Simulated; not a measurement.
Below: the infrared spectrum of CuF (model cell, started as NiAs type), space group Cmcm.

Computed with an electronic-structure code: DFT PBEsol, scalar-relativistic, plane waves, PAW. Run with cutoff 420 eV, 12×12×6 k-mesh, fixed occupations. This run has no spin polarisation, although Cu can carry a moment. An optical mode within 15 cm⁻¹ of zero is at the mercy of small errors in the force constants, and even its sign is uncertain. The starting cell was built on a prototype and not taken from a measurement, so the phase need not exist.

Transverse modes. Infrared lines, with heights relative to the strongest:

| position (cm⁻¹) | label | relative intensity |
| --- | --- | --- |
| 13 | B1g | 0.0 |
| 69 | B1u | 0.6 |
| 73 | Au | 0.0 |
| 114 | B3u | 23 |
| 173 | B2u | 20 |
| 187 | Ag | 0.0 |
| 388 | B2u | 7.0 |
| 552 | B3g | 0.0 |
| 594 | B1u | 100 |

Question: Read off the main features.

The strongest infrared line lies at 594 cm⁻¹ (B1u), followed by 114 (B3u) and 173 (B2u). 4 atoms give 9 optical modes at Γ; symmetry groups them and decides which can show, and 4 distinct lines are stronger than 1 % of the strongest. The crystal has an inversion centre, so only odd (u) modes absorb infrared light.

The run (DFPT phonons, PBEsol, CuF, 4 atoms, k-mesh 12×12×6, cutoff 420 eV) took 3 min on 4 threads of Arm Neoverse V2, shared host.

[Hosts, paths, dates, database ids (printed as entryN), source tags and the programs' standing remarks are cut or masked in the printed files.]
